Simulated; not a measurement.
Entries from a set of simulations; values are calculated unless marked as measured.

```json
{"subject": "5-layer honeycomb SiC (AA') in a perpendicular field", "lattice_ang": [[3.1417, -0.0, 0.0], [-1.5708, 2.7208, 0.0], [0.0, 0.0, 27.7888]], "atoms": [["C", 0.6667, 0.3333, 0.3239], ["Si", 0.3333, 0.6667, 0.329], ["C", 0.3333, 0.6667, 0.4078], ["Si", 0.6667, 0.3333, 0.405], ["C", 0.6667, 0.3333, 0.5], ["Si", 0.3333, 0.6667, 0.5], ["C", 0.3333, 0.6667, 0.5922], ["Si", 0.6667, 0.3333, 0.595], ["C", 0.6667, 0.3333, 0.6761], ["Si", 0.3333, 0.6667, 0.671]], "method": "plane-wave DFT, PBE-D3(BJ), built-in PAW (and 1 further level or step)", "program": "unnamed code", "settings_of_one_run": "cutoff 420 eV, 18×18×1 k-mesh, smearing width 0.02585 eV, 5 layers, stack 5-layer honeycomb SiC (AA'), PAW set soft 2", "cost": "6 runs, 7.8 min in all on 2 threads of Arm Neoverse V2, shared host (the runs of this entry)", "notes": "The program’s warnings: xc potential rough in thin density. Semilocal functionals give gaps that are too small, and excitons are not included.", "results": {"gap_without_field": "1.03 eV", "ionisation_energy_upper_face": "4.70 eV", "electron_affinity_upper_face": "3.67 eV", "equivalent_conductor_thickness_atoms_held": "11.6 Å"}}
```

[Logs are printed without paths, hosts, clocks, repeated set-up lines and the standing remarks that a program may print on its own settings, such as how far it seeks lower states.]

[Hosts, paths, dates, database ids (printed as entryN), source tags and the programs' standing remarks are cut or masked in the printed files.]

[Maps of the electrostatic potential energy from the program leave out the sawtooth potential of an applied field or a dipole correction, so their vacuum need not be flat; planar profiles and work functions include it.]
